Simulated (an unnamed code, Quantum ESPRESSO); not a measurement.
Computed results, one entry a study.

## Complex bands of SiC, zinc blende type, lattice constant set to 4.142 Å

Symmetry: F-43m, No. 216, cubic system. The conventional cell has a = 4.142 Å, b = 4.142 Å, c = 4.142 Å, α = 90.00°, β = 90.00°, γ = 90.00°. Nearest to Si lie 4 C at 1.79 Å. Nearest to C lie 4 Si at 1.79 Å. Farther neighbours are not listed.

| Item | Value |
| --- | --- |
| method | plane-wave DFT, LDA, GBRV ultrasoft pseudopotentials (and 2 further levels or steps) |
| program | Quantum ESPRESSO 7.5 and the unnamed code |
| settings of one run | cutoff 40 Ry, fixed occupations, nbnd 12, SCF threshold 1.00e-9 Ry, gbrv-lda-1.5 potentials, 8×8×6 k-mesh, mpi ranks 2, pools 2, omp threads 1 |
| notes | A semilocal gap is too small, often by a third to a half and by more in narrow-gap crystals, so real barriers decay faster. |
| gap on the SCF mesh | 1.18 eV |
| smallest κ at mid-gap among the four k points, at (1/2, 1/2) | 0.173 Å⁻¹ |
| peak of the smallest κ in the stop band at the zone centre | 0.272 Å⁻¹ |
| peak of the smallest κ in the stop band at (1/4, 0) | 0.431 Å⁻¹ |
| energy of the peak at the zone centre, over the highest filled level | 0.68 eV |
| peak at the zone centre by the unnamed code | 0.271 Å⁻¹ |

With a gap of 1.18 eV on the mesh, the smallest κ at mid-gap among the four k points, at (1/2, 1/2) is 0.173 Å⁻¹ (LDA, GBRV ultrasoft). For a barrier with the Fermi level at mid-gap the slowest state found, at (1/2, 1/2), loses a factor of ten in probability every 6.7 Å or so.

Wall times in the study that this comes from, which may hold more runs than are used here (LDA, SiC, 4 atoms), on shared hosts:

| program | run | k-mesh | cutoff | hardware | wall time |
| --- | --- | --- | --- | --- | --- |
| unnamed code | SCF and transmission | 8×8×6 | 420 eV | 2 threads of AMD EPYC 7R13 (Zen 3) | 3.5 s |

Each time is that of one step. Some steps read the files of earlier runs, which need not all be listed here.

[Hosts, paths, dates, database ids (printed as entryN), source tags and the programs' standing remarks are cut or masked in the printed files.]

[Maps of the electrostatic potential energy from the unnamed code leave out the sawtooth potential of an applied field or a dipole correction, so their vacuum need not be flat; planar profiles and work functions include it.]
